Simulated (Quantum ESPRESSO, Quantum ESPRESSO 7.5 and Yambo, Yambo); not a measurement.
# SnS2 (1T monolayer): G0W0 with Yambo, start to end

Aim: the G0W0 gap of SnS2 (1T monolayer) on PBE, step by step.

Program: Quantum ESPRESSO 7.5 and Yambo 5.3.0. Level of theory: PBE and many-body steps on it, plane waves. Results are calculated unless marked as measured.

Most raw output is cut from this account.

## Step 1: The starting structure

The cell holds 3 atoms: 1 Sn and 2 S. Cell: a = 3.705 Å, b = 3.705 Å, c = 15.000 Å, α = 90.0°, β = 90.0°, γ = 120.0°. Vacuum lies along c.

The structure was relaxed with PBE. The runs that relaxed it are not among those shown.

## Step 2: Ground state

This step: Quantum ESPRESSO 7.5; DFT, PBE, plane waves, norm-conserving pseudopotentials.

The ground-state density comes first.

The input, pw.in:

```
&control
  calculation = 'scf'
  prefix = 'x'
  outdir = 'o'
  pseudo_dir = 'pseudo'
/
&system
  ibrav = 0
  nat = 3
  ntyp = 2
  ecutwfc = 84.0
  nbnd = 22
  force_symmorphic = .true.
/
&electrons
  conv_thr = 1e-10
  electron_maxstep = 80
  mixing_beta = 0.5
/
ATOMIC_SPECIES
  Sn 118.71 Sn.upf
  S 32.06 S.upf
CELL_PARAMETERS angstrom
  3.7049653027 -0.0000000002 0.0000000000
  -1.8524826512 3.2085940724 0.0000000000
  0.0000000000 0.0000000000 15.0000000000
ATOMIC_POSITIONS crystal
  Sn 0.0000000000 0.0000000000 0.5000000000
  S 0.3333333333 0.6666666667 0.5986856542
  S 0.6666666667 0.3333333333 0.4013143458
K_POINTS automatic
  9 9 1 0 0 0
```

Run with:

```
$ OMP_NUM_THREADS=1 mpirun -n 8 pw.x -nk 8 -in pw.in > pw.out
```

Wall time 33 s (8 MPI ranks of Arm Neoverse N1, shared host); peak memory 1.1 GiB.

This step gave:

* total energy: -6631.0029 eV
* gap: 1.627 eV
* k of the valence top: 0, 0.1111, 0
* k of the conduction bottom: 0, 0.4444, 0
* least direct gap: 1.844 eV

The gap is indirect, with the least direct gap 0.22 eV higher.

## Step 3: Bands along the symmetry lines

Levels along a band path, at the cheap level, show where the edges lie and whether the meshes to come will hold them.

The input, pw.in:

```
&control
  calculation = 'bands'
  prefix = 'x'
  outdir = 'o'
  pseudo_dir = 'pseudo'
/
&system
  ibrav = 0
  nat = 3
  ntyp = 2
  ecutwfc = 84.0
  nbnd = 23
  force_symmorphic = .true.
/
&electrons
  conv_thr = 1e-9
  electron_maxstep = 80
  diago_full_acc = .true.
  diago_thr_init = 5e-6
/
ATOMIC_SPECIES
  Sn 118.71 Sn.upf
  S 32.06 S.upf
CELL_PARAMETERS angstrom
  3.7049653027 -0.0000000002 0.0000000000
  -1.8524826512 3.2085940724 0.0000000000
  0.0000000000 0.0000000000 15.0000000000
ATOMIC_POSITIONS crystal
  Sn 0.0000000000 0.0000000000 0.5000000000
  S 0.3333333333 0.6666666667 0.5986856542
  S 0.6666666667 0.3333333333 0.4013143458
K_POINTS crystal
  25
  0.00000000 0.00000000 0.00000000 1
  0.06250000 0.00000000 0.00000000 1
  0.12500000 0.00000000 0.00000000 1
  0.18750000 0.00000000 0.00000000 1
  0.25000000 0.00000000 0.00000000 1
  0.31250000 0.00000000 0.00000000 1
  0.37500000 0.00000000 0.00000000 1
  0.43750000 0.00000000 0.00000000 1
  0.50000000 0.00000000 0.00000000 1
  0.47916667 0.04166667 0.00000000 1
  0.45833333 0.08333333 0.00000000 1
  0.43750000 0.12500000 0.00000000 1
  0.41666666 0.16666666 0.00000000 1
  0.39583333 0.20833333 0.00000000 1
  0.37500000 0.25000000 0.00000000 1
  0.35416666 0.29166666 0.00000000 1
  0.33333333 0.33333333 0.00000000 1
  0.29166666 0.29166666 0.00000000 1
  0.25000000 0.25000000 0.00000000 1
  0.20833333 0.20833333 0.00000000 1
  0.16666666 0.16666666 0.00000000 1
  0.12500000 0.12500000 0.00000000 1
  0.08333333 0.08333333 0.00000000 1
  0.04166667 0.04166667 0.00000000 1
  0.00000000 0.00000000 0.00000000 1
```

Elapsed: 18 s, on 8 MPI ranks; peak memory 0.97 GiB; 2.4 min of CPU time.

Numbers from this step:

```yaml
gap: 1.564 eV
k_of_the_valence_top: 0.125, 0, 0
k_of_the_conduction_bottom: 0.5, 0, 0
least_direct_gap: 1.797 eV
```

The gap is 1.564 eV, −0.064 eV from the run before at this level.

Electronic bands along the path, in eV, zero at the top of the highest filled band:

```tsv
point	band 14	band 15	band 16	band 17	band 18	band 19	band 20	band 21
Γ	-0.46	-0.46	-0.10	-0.10	2.30	3.80	5.40	5.40
halfway	-1.60	-1.51	-0.51	-0.06	2.53	4.88	6.21	6.35
M	-2.16	-1.90	-0.43	-0.23	1.56	4.80	6.41	6.43
halfway	-2.92	-2.21	-0.65	-0.39	2.30	5.80	6.20	6.68
K	-3.41	-2.99	-0.56	-0.56	2.64	6.18	6.18	7.45
halfway	-2.55	-1.20	-0.74	-0.27	2.81	5.53	5.91	6.33
Γ	-0.46	-0.46	-0.10	-0.10	2.30	3.80	5.40	5.40
```

## Step 4: Empty states on the mesh, 6×6×1 mesh, 158 bands

The sums over transitions need many empty states on a uniform mesh; this step solves for them.

The input, pw.in:

```
&control
  calculation = 'nscf'
  prefix = 'x'
  outdir = 'o'
  pseudo_dir = 'pseudo'
/
&system
  ibrav = 0
  nat = 3
  ntyp = 2
  ecutwfc = 84.0
  nbnd = 158
  force_symmorphic = .true.
/
&electrons
  conv_thr = 1e-9
  electron_maxstep = 80
  diago_full_acc = .true.
  diago_thr_init = 5e-6
/
ATOMIC_SPECIES
  Sn 118.71 Sn.upf
  S 32.06 S.upf
CELL_PARAMETERS angstrom
  3.7049653027 -0.0000000002 0.0000000000
  -1.8524826512 3.2085940724 0.0000000000
  0.0000000000 0.0000000000 15.0000000000
ATOMIC_POSITIONS crystal
  Sn 0.0000000000 0.0000000000 0.5000000000
  S 0.3333333333 0.6666666667 0.5986856542
  S 0.6666666667 0.3333333333 0.4013143458
K_POINTS automatic
  6 6 1 0 0 0
```

Run with:

```
$ OMP_NUM_THREADS=1 mpirun -n 8 pw.x -nk 4 -in pw.in > pw.out
```

Elapsed: 52 s, on 8 MPI ranks; peak memory 1.3 GiB; 6.9 min of CPU time.

Numbers from this step:

* gap: 1.563 eV
* k of the valence top: 0, 0.1667, 0
* k of the conduction bottom: 0, -0.5, 0
* least direct gap: 1.797 eV
* k points computed: 7
* lowest point of the top converged band, above the valence top: 49.13 eV

On this mesh the gap is 1.563 eV.

## Step 5: Conversion and set-up

This step: Yambo 5.3.0; conversion and set-up on PBE, plane waves, norm-conserving pseudopotentials.

The states are converted to the many-body program's format and the q mesh is built.

Run with:

```
$ (cd o/x.save; p2y > p2y.log; mv SAVE ../..); yambo > setup.log
```

## Step 6: Screening and self-energy, 6×6×1 mesh, 158 bands, screening to 142.9 eV

Now the one-shot GW correction: screening in the RPA, then the self-energy of the levels asked for.

This step: G0W0 on PBE, plane waves, norm-conserving pseudopotentials.

The input, gw1.in:

```
HF_and_locXC
gw0
dyson
ppa
em1d
rim_cut
rim_w
RandQpts= 3000000
RandGvec= 100 RL
CUTGeo= "slab z"
RandGvecW= 9 RL
EXXRLvcs= 84 Ry
VXCRLvcs= 336 Ry
Chimod= "HARTREE"
% BndsRnXp
 1 | 158 |
%
NGsBlkXp= 10.5 Ry
% LongDrXp
 1 | 1 | 0 |
%
% GbndRnge
 1 | 158 |
%
DysSolver= "n"
ExtendOut
PPAPntXp= 27.21138 eV
% QPkrange
 2 | 2 | 16 | 19 |
 4 | 4 | 16 | 19 |
 1 | 1 | 16 | 19 |
%
```

Run with:

```
$ OMP_NUM_THREADS=1 mpirun -n 8 yambo -F gw1.in -J gw1 -C gw1 > gw1.log
```

Numbers from this step:

```yaml
g0w0_gap_on_the_points_computed: 3.091 eV
starting_gap_on_the_mesh: 1.563 eV
k_of_the_valence_top: 0, 0.1667, 0
k_of_the_conduction_bottom: 0, -0.5, 0
least_direct_g0w0_gap_on_the_computed_points: 3.368 eV
z_at_the_valence_top: 0.7543
z_at_the_conduction_bottom: 0.7816
```

The gap on the mesh goes from 1.56 eV to 3.09 eV, a correction of +1.53 eV. The start differs from the 1.63 eV found before because the two sample other k points.

Limits: finite bands, cutoff and mesh; no spin-orbit coupling. v1 is the top filled band, c1 the lowest empty one. Levels before and after the correction, in eV, zero at the valence-band top of each column:

```tsv
	conduction bottom	valence top
Kohn-Sham	1.56	0.00
G0W0	3.09	0.00
```

```tsv
	level	energy (eV)
Kohn-Sham	(0 0.167 0) v2	-0.613
Kohn-Sham	(0 0.167 0) v1	0.000
Kohn-Sham	(0 0.167 0) c1	2.837
Kohn-Sham	(0 0.167 0) c2	4.634
Kohn-Sham	(0 -0.5 0) v2	-0.429
Kohn-Sham	(0 -0.5 0) v1	-0.234
Kohn-Sham	(0 -0.5 0) c1	1.563
Kohn-Sham	(0 -0.5 0) c2	4.796
G0W0	(0 0.167 0) v2	-0.828
G0W0	(0 0.167 0) v1	0.000
G0W0	(0 0.167 0) c1	4.464
G0W0	(0 0.167 0) c2	6.130
G0W0	(0 -0.5 0) v2	-0.598
G0W0	(0 -0.5 0) v1	-0.277
G0W0	(0 -0.5 0) c1	3.091
G0W0	(0 -0.5 0) c2	6.287
```

## Step 7: Where the time went

Times are wall times on the hardware named with each run, good to a factor of about two.

```tsv
step	time	memory (GiB)
ground state	33 s	1.1
bands along the symmetry lines	18 s	0.97
empty states on the mesh	52 s	1.3
```

## Step 8: What came out

```
PBE gap              : 1.56 eV, indirect
G0W0 gap on the mesh : 3.09 eV
GW settings          : 6×6×1 mesh, 158 bands, screening to 142.9 eV, Godby-Needs plasmon pole
known limits         : not at the basis limit; no spin-orbit coupling
```

What this shows: G0W0 moves the gap on the mesh from 1.56 eV to 3.09 eV (+1.53 eV), with Z of 0.75 and 0.78 at the edges. Only 3 of the mesh's irreducible points were corrected, so a valley elsewhere could overtake. The dearest step here is «screening and self-energy». Bands and cutoff are finite, so the gap is not at the basis limit. The miss can reach some tenths of an eV and take either sign; the mesh is an error of its own. In the G0W0 run levels were corrected at 3 k points alone, so a gap called «on the mesh» is the least over those, and an edge elsewhere would be missed. The many-body steps are scalar-relativistic: spin-orbit coupling is not in them.

[Paths, hosts, dates, memory and timing lines, banners, echoed tables and standing remarks are left out of the program output.]

[Logs are printed without paths, hosts, clocks, repeated set-up lines and the standing remarks that a program may print on its own settings, such as how far it seeks lower states.]

[Runs of the session that timed out or met a known fault of the program may be left out.]

[Hosts, paths, dates, database ids (printed as entryN), source tags and the programs' standing remarks are cut or masked in the printed files.]
